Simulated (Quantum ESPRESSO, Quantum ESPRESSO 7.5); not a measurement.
**In2Se2, 2 layers, AA' stacking: a series in the field along the normal**

Aim: how the results for In2Se2, 2 layers, AA' stacking change with the field along the normal.

Method: plane-wave DFT, PBE, GBRV ultrasoft pseudopotentials (geometry by pw.x at PBE-D3(BJ), GBRV ultrasoft), in Quantum ESPRESSO 7.5.

### 1. The structure

The cell holds 8 atoms: 4 Se and 4 In. Its edges and angles: a = 4.134 Å, b = 4.134 Å, c = 30.486 Å, α = 90.0°, β = 90.0°, γ = 120.0°. It derives from In2Se2. Vacuum lies along c.

Set-up: Cell and atoms are relaxed without a field with a D3(BJ) correction and then held. Sawtooth field with dipole correction, 17 Å of vacuum in the starting cell, Fermi-Dirac smearing of 0.002 Ry; bands along a path at each field.

Members -0.05, 0.1, -0.1, 0.2, -0.2, 0.3 and -0.3 took the same steps and show in the table alone.

### 2. Relaxing cell and ions of the reference

What the set-up leaves free in this member is relaxed.

ref.relax.in

```
&control
  prefix = 'ref.relax'
  outdir = './out'
  pseudo_dir = './pseudo'
  nstep = 80
  forc_conv_thr = 0.0004
  calculation = 'vc-relax'
  etot_conv_thr = 1e-06
/
&system
  ibrav = 0
  nat = 8
  ntyp = 2
  ecutwfc = 50
  ecutrho = 250
  vdw_corr = 'grimme-d3'
  dftd3_version = 4
  occupations = 'smearing'
  smearing = 'fd'
  degauss = 0.004
/
&electrons
  conv_thr = 1e-09
  mixing_beta = 0.4
  electron_maxstep = 120
  mixing_mode = 'plain'
/
&ions
/
&cell
  cell_dofree = '2Dxy'
  press_conv_thr = 0.3
/
ATOMIC_SPECIES
  Se  78.9710  se_pbe_v1.uspp.F.UPF
  In  114.8180  in_pbe_v1.4.uspp.F.UPF
CELL_PARAMETERS angstrom
  4.13400000000000 0.00000000000000 0.00000000000000
  -2.06700000000000 3.58014901924487 0.00000000000000
  0.00000000000000 0.00000000000000 30.48581892826889
ATOMIC_POSITIONS crystal
  Se  0.333333333300 0.666666666700 0.278818161979
  In  0.000000000000 0.000000000000 0.316588337508
  In  0.000000000000 0.000000000000 0.409746405746
  Se  0.333333333300 0.666666666700 0.447516581275
  Se  0.000000000000 0.000000000000 0.552483418725
  In  0.333333333300 0.666666666700 0.590253594254
  In  0.333333333300 0.666666666700 0.683411662492
  Se  0.000000000000 0.000000000000 0.721181838021
K_POINTS automatic
  6 6 1 0 0 0
```

On the command line:

```console
$ OMP_NUM_THREADS=1 mpirun -n 4 pw.x -nk 2 -in ref.relax.in > ref.relax.out
```

The program printed:

```text
Program PWSCF v.7.5 starts
[citation notice left out]

     Parallel version (MPI & OpenMP), running on       4 processor cores
     Number of MPI processes:                 4
     Threads/MPI process:                     1

     MPI processes distributed on     1 nodes
[...]
Current dimensions of program PWSCF are:
     Max number of different atomic species (ntypx) = 10
     Max number of k-points (npk) =  40000
     Max angular momentum in pseudopotentials (lmaxx) =  4
     Message from routine setup:
     using ibrav=0 with symmetry is DISCOURAGED, use correct ibrav instead

     K-points division:     npool     =       2
     R & G space division:  proc/nbgrp/npool/nimage =       2
     Subspace diagonalization in iterative solution of the eigenvalue problem:
     a serial algorithm will be used

     Parallelization info
     --------------------
     sticks:   dense  smooth     PW     G-vecs:    dense   smooth      PW
     Min         522     423    124               101561    72859   11384
     Max         523     424    129               101564    72882   11387
     Sum        1045     847    253               203125   145741   22771

     Using Slab Decomposition

     bravais-lattice index     =            0
     lattice parameter (alat)  =       7.8121  a.u.
     unit-cell volume          =    3044.8510 (a.u.)^3
     number of atoms/cell      =            8
     number of atomic types    =            2
     number of electrons       =        76.00
     number of Kohn-Sham states=           46
     kinetic-energy cutoff     =      50.0000  Ry
     charge density cutoff     =     250.0000  Ry
     scf convergence threshold =      1.0E-09
     mixing beta               =       0.4000
     number of iterations used =            8  plain     mixing
     energy convergence thresh.=      1.0E-06
     force convergence thresh. =      4.0E-04
     press convergence thresh. =      3.0E-01
     Exchange-correlation=  SLA  PW   PBX  PBC
                           (   1   4   3   4   0   0   0)
     nstep                     =           80

     celldm(1)=   7.812128  celldm(2)=   0.000000  celldm(3)=   0.000000
     celldm(4)=   0.000000  celldm(5)=   0.000000  celldm(6)=   0.000000

     crystal axes: (cart. coord. in units of alat)
               a(1) = (   1.000000   0.000000   0.000000 )
               a(2) = (  -0.500000   0.866025   0.000000 )
               a(3) = (   0.000000   0.000000   7.374412 )

     reciprocal axes: (cart. coord. in units 2 pi/alat)
               b(1) = (  1.000000  0.577350 -0.000000 )
               b(2) = (  0.000000  1.154701  0.000000 )
               b(3) = (  0.000000 -0.000000  0.135604 )

     PseudoPot. # 1 for Se read from file:
     ./pseudo/se_pbe_v1.uspp.F.UPF
     Pseudo is Ultrasoft + core correction, Zval =  6.0
     Generated by new atomic code, or converted to UPF format
     Using radial grid of  877 points,  6 beta functions with:
                l(1) =   0
                l(2) =   0
                l(3) =   1
                l(4) =   1
                l(5) =   2
                l(6) =   2
     Q(r) pseudized with  8 coefficients,  rinner =    1.300   1.300   1.300
                                                       1.300   1.300

     PseudoPot. # 2 for In read from file:
     ./pseudo/in_pbe_v1.4.uspp.F.UPF
     Pseudo is Ultrasoft + core correction, Zval = 13.0
     Generated by new atomic code, or converted to UPF format
     Using radial grid of  889 points,  6 beta functions with:
                l(1) =   0
                l(2) =   0
                l(3) =   1
                l(4) =   1
                l(5) =   2
                l(6) =   2
     Q(r) pseudized with  6 coefficients,  rinner =    1.400   1.400   1.400
                                                       1.400   1.400

     atomic species   valence    mass     pseudopotential
     Se                6.00    78.97100     Se( 1.00)
     In               13.00   114.81800     In( 1.00)

     12 Sym. Ops., with inversion, found ( 6 have fractional translation)

   Cartesian axes

     site n.     atom                  positions (alat units)
         1        Se     tau(   1) = (  -0.0000000   0.5773503   2.0561200  )
         2        In     tau(   2) = (   0.0000000   0.0000000   2.3346528  )
         3        In     tau(   3) = (   0.0000000   0.0000000   3.0216388  )
         4        Se     tau(   4) = (  -0.0000000   0.5773503   3.3001716  )
         5        Se     tau(   5) = (   0.0000000   0.0000000   4.0742403  )
         6        In     tau(   6) = (  -0.0000000   0.5773503   4.3527731  )
         7        In     tau(   7) = (  -0.0000000   0.5773503   5.0397591  )
         8        Se     tau(   8) = (   0.0000000   0.0000000   5.3182920  )

     --------------------------------------------
     DFT-D3 Dispersion Correction (3-body terms):
     --------------------------------------------
       Reference C6 values for interpolation:

         atom   Coordination number   C6
         Se         0.000           427.35
         Se         0.990           427.57
         Se         1.981           421.05
         In         0.000          1515.48
         In         0.963          1357.98
         In         1.938           855.83
         In         2.935           621.66

       Values used:

         atom   Coordination number  R0_AB[au]  C6      C8
         Se         2.973            3.332    421.05  29958.36
         In         4.263            4.027    621.66  91928.86
         In         4.283            4.027    621.66  91928.86
         Se         3.034            3.332    421.05  29958.36
         Se         3.034            3.332    421.05  29958.36
         In         4.283            4.027    621.66  91928.86
         In         4.263            4.027    621.66  91928.86
         Se         2.973            3.332    421.05  29958.36

         Molecular C6 ( Ry / a.u.^6 ) =     33018.83

     number of k points=     7  Fermi-Dirac smearing, width (Ry)=  0.0040
                       cart. coord. in units 2pi/alat
        k(    1) = (   0.0000000   0.0000000   0.0000000), wk =   0.0555556
        k(    2) = (   0.0000000   0.1924501   0.0000000), wk =   0.3333333
        k(    3) = (   0.0000000   0.3849002   0.0000000), wk =   0.3333333
        k(    4) = (   0.0000000  -0.5773503   0.0000000), wk =   0.1666667
        k(    5) = (   0.1666667   0.2886751   0.0000000), wk =   0.3333333
        k(    6) = (   0.1666667   0.4811252   0.0000000), wk =   0.6666667
        k(    7) = (   0.3333333   0.5773503   0.0000000), wk =   0.1111111
[...]
In              -0.0000000000        0.0000000000        0.3174714836
In              -0.0000000000       -0.0000000000        0.4089375434
Se               0.3333333333        0.6666666667        0.4482598395
Se              -0.0000000000       -0.0000000000        0.5517401605
In               0.3333333333        0.6666666667        0.5910624566
In               0.3333333333        0.6666666667        0.6825285164
Se              -0.0000000000       -0.0000000000        0.7218931064

[...]
NEW-OLD atomic charge density approx. for the potential
     New effective cutoffs (rho, wfc):  250.59   50.12

     negative rho (up, down):  7.286E-04 0.000E+00

     total cpu time spent up to now is      128.9 secs

     per-process dynamical memory:   136.0 Mb

     Self-consistent Calculation

     iteration #  1     ecut=    50.00 Ry     beta= 0.40
     Davidson diagonalization with overlap
     ethr =  1.00E-06,  avg # of iterations =  7.6

     negative rho (up, down):  7.280E-04 0.000E+00

     total cpu time spent up to now is      139.5 secs

     total energy              =    -708.76993275 Ry
     estimated scf accuracy    <       0.00165687 Ry

[...]
iteration #  9     ecut=    50.00 Ry     beta= 0.40
[...]
negative rho (up, down):  7.298E-04 0.000E+00

[...]
End of self-consistent calculation

[...]
the Fermi energy is     0.8448 ev

!    total energy              =    -708.77060205 Ry
     estimated scf accuracy    <          1.3E-10 Ry
     smearing contrib. (-TS)   =      -0.00001252 Ry
     internal energy E=F+TS    =    -708.77058953 Ry

     The total energy is F=E-TS. E is the sum of the following terms:
     one-electron contribution =   -3302.50528411 Ry
     hartree contribution      =    1685.07700987 Ry
     xc contribution           =    -269.92410026 Ry
     ewald contribution        =    1178.72241836 Ry
     DFT-D3 Dispersion         =      -0.14063339 Ry

     convergence has been achieved in   9 iterations

     negative rho (up, down):  7.298E-04 0.000E+00

     Forces acting on atoms (cartesian axes, Ry/au):

     atom    1 type  1   force =    -0.00000000   -0.00000000   -0.00846638
     atom    2 type  2   force =    -0.00000000   -0.00000000    0.00556166
     atom    3 type  2   force =     0.00000000    0.00000000   -0.00431359
     atom    4 type  1   force =     0.00000000   -0.00000000    0.00912859
     atom    5 type  1   force =    -0.00000000   -0.00000000   -0.00912859
     atom    6 type  2   force =     0.00000000    0.00000000    0.00431359
     atom    7 type  2   force =     0.00000000    0.00000000   -0.00556166
     atom    8 type  1   force =     0.00000000    0.00000000    0.00846638

     Total force =     0.020226     Total SCF correction =     0.000043

     Computing stress (Cartesian axis) and pressure

     negative rho (up, down):  7.298E-04 0.000E+00
          total   stress  (Ry/bohr**3)                   (kbar)     P=       -2.62
  -0.00004052  -0.00000000   0.00000000           -5.96       -0.00        0.00
  -0.00000000  -0.00004052   0.00000000           -0.00       -5.96        0.00
   0.00000000   0.00000000   0.00002754            0.00        0.00        4.05

     Energy error            =      2.3E-03 Ry
     Gradient error          =      9.1E-03 Ry/Bohr
     Cell gradient error     =      6.0E+00 kbar

     number of scf cycles    =   3
     number of bfgs steps    =   2

     enthalpy           old  =    -708.7683184338 Ry
     enthalpy           new  =    -708.7706020498 Ry

     CASE: enthalpy          _new < enthalpy          _old

     new trust radius        =       0.0360327590 bohr
     new conv_thr            =       0.0000000002 Ry

     new unit-cell volume =   3020.20072 a.u.^3 (   447.54757 Ang^3 )
     density =      2.87607 g/cm^3

CELL_PARAMETERS (angstrom)
   4.117232135  -0.000000000   0.000000000
  -2.058616068   3.565627622   0.000000000
   0.000000000   0.000000000  30.485818928

ATOMIC_POSITIONS (crystal)
Se               0.3333333333        0.6666666667        0.2775188088
In              -0.0000000000       -0.0000000000        0.3180094047
In              -0.0000000000       -0.0000000000        0.4084753471
Se               0.3333333333        0.6666666667        0.4488853013
Se              -0.0000000000       -0.0000000000        0.5511146987
In               0.3333333333        0.6666666667        0.5915246529
In               0.3333333333        0.6666666667        0.6819905953
Se              -0.0000000000       -0.0000000000        0.7224811912

[...]
NEW-OLD atomic charge density approx. for the potential
     New effective cutoffs (rho, wfc):  251.93   50.39

     negative rho (up, down):  7.264E-04 0.000E+00

     total cpu time spent up to now is      184.9 secs

     per-process dynamical memory:   136.0 Mb

[...]
!    total energy              =    -708.77209416 Ry
[...]
Total force =     0.014827     Total SCF correction =     0.000034
[...]
number of bfgs steps    =   3
[...]
new trust radius        =       0.0263680332 bohr
[...]
!    total energy              =    -708.77282075 Ry
[...]
Total force =     0.018452     Total SCF correction =     0.000036
[...]
number of bfgs steps    =   4
[...]
new trust radius        =       0.0290048366 bohr
[...]
!    total energy              =    -708.77363016 Ry
[...]
Total force =     0.019050     Total SCF correction =     0.000031
[...]
number of bfgs steps    =   5
[...]
new trust radius        =       0.0435072548 bohr
[...]
!    total energy              =    -708.77473176 Ry
[...]
Total force =     0.017148     Total SCF correction =     0.000031
[...]
number of bfgs steps    =   6
[...]
new trust radius        =       0.0652608823 bohr
[...]
!    total energy              =    -708.77591151 Ry
[...]
Total force =     0.011725     Total SCF correction =     0.000018
[...]
number of bfgs steps    =   7
[...]
new trust radius        =       0.0662420573 bohr
[...]
!    total energy              =    -708.77637729 Ry
[...]
Total force =     0.003941     Total SCF correction =     0.000020
[...]
number of bfgs steps    =   8
[...]
new trust radius        =       0.0026711132 bohr
[...]
!    total energy              =    -708.77648909 Ry
[...]
Total force =     0.002301     Total SCF correction =     0.000017
[...]
number of bfgs steps    =  18
[...]
new trust radius        =       0.0086616417 bohr
[...]
!    total energy              =    -708.77650082 Ry
[...]
Total force =     0.002750     Total SCF correction =     0.000013
[...]
number of bfgs steps    =  19
[...]
new trust radius        =       0.0129924626 bohr
[...]
Self-consistent Calculation

     iteration #  1     ecut=    50.00 Ry     beta= 0.40
     Davidson diagonalization with overlap
     ethr =  1.00E-06,  avg # of iterations =  5.7

     negative rho (up, down):  4.860E-04 0.000E+00

     total cpu time spent up to now is     1109.5 secs

     total energy              =    -708.77433137 Ry
     estimated scf accuracy    <       0.00418528 Ry

     iteration #  2     ecut=    50.00 Ry     beta= 0.40
[...]
neg
[key lines of the parts left out:]
the Fermi energy is     1.1772 ev
convergence has been achieved in  10 iterations
```

It took 26 min on 4 MPI ranks of Arm Neoverse V1, shared host; peak memory 1.2 GiB.

Step by step (22 of 27):

```tsv
step	energy less that of the first step (eV)	largest force (eV/Å)	volume (Å³)
1	0.0000	0.6229	451.20
2	-0.0408	0.3981	450.97
3	-0.0719	0.2347	450.02
5	-0.1021	0.2424	445.40
6	-0.1131	0.2493	443.05
7	-0.1281	0.2219	439.53
8	-0.1442	0.1542	434.28
10	-0.1508	0.0357	429.18
11	-0.1511	0.0353	429.41
12	-0.1514	0.0323	429.72
13	-0.1517	0.0222	430.10
15	-0.1518	0.0122	430.13
16	-0.1518	0.0151	430.07
17	-0.1518	0.0183	429.98
18	-0.1519	0.0257	429.88
20	-0.1522	0.0398	429.62
21	-0.1524	0.0444	429.45
22	-0.1527	0.0439	429.26
23	-0.1529	0.0310	429.12
25	-0.1530	0.0033	429.32
26	-0.1530	0.0018	429.35
27	-0.1515	0.0026	429.35
```

```tsv
cell as run	before	after	change
a (Å)	4.134	4.033	-2.5 %
b (Å)	4.134	4.033	-2.5 %
```

The atoms that moved most (Å, along periodic axes as changes of fractional coordinates times the final cell, across vacuum about the mean position):

```tsv
atom	dx	dy	dz	length
Se1	0.000	0.000	-0.153	0.153
Se8	0.000	0.000	0.153	0.153
Se5	0.000	0.000	-0.078	0.078
Se4	0.000	0.000	0.078	0.078
In6	0.000	0.000	0.058	0.058
In3	0.000	0.000	-0.058	0.058
In7	0.000	0.000	0.013	0.013
In2	0.000	0.000	-0.013	0.013
```

 The last row is no step: it is a fresh SCF in the final cell with a new plane-wave basis, +1 meV from the row before.

Read from the output:

```
free energy  : -9643.3949 eV
Fermi energy : 1.179 eV
```

(Continued in part 2 of 4.)

[Logs are printed without paths, hosts, clocks, repeated set-up lines and the standing remarks that a program may print on its own settings, such as how far it seeks lower states.]

[Hosts, paths, dates, database ids (printed as entryN), source tags and the programs' standing remarks are cut or masked in the printed files.]

[Maps of the electrostatic potential energy from the unnamed code leave out the sawtooth potential of an applied field or a dipole correction, so their vacuum need not be flat; planar profiles and work functions include it.]
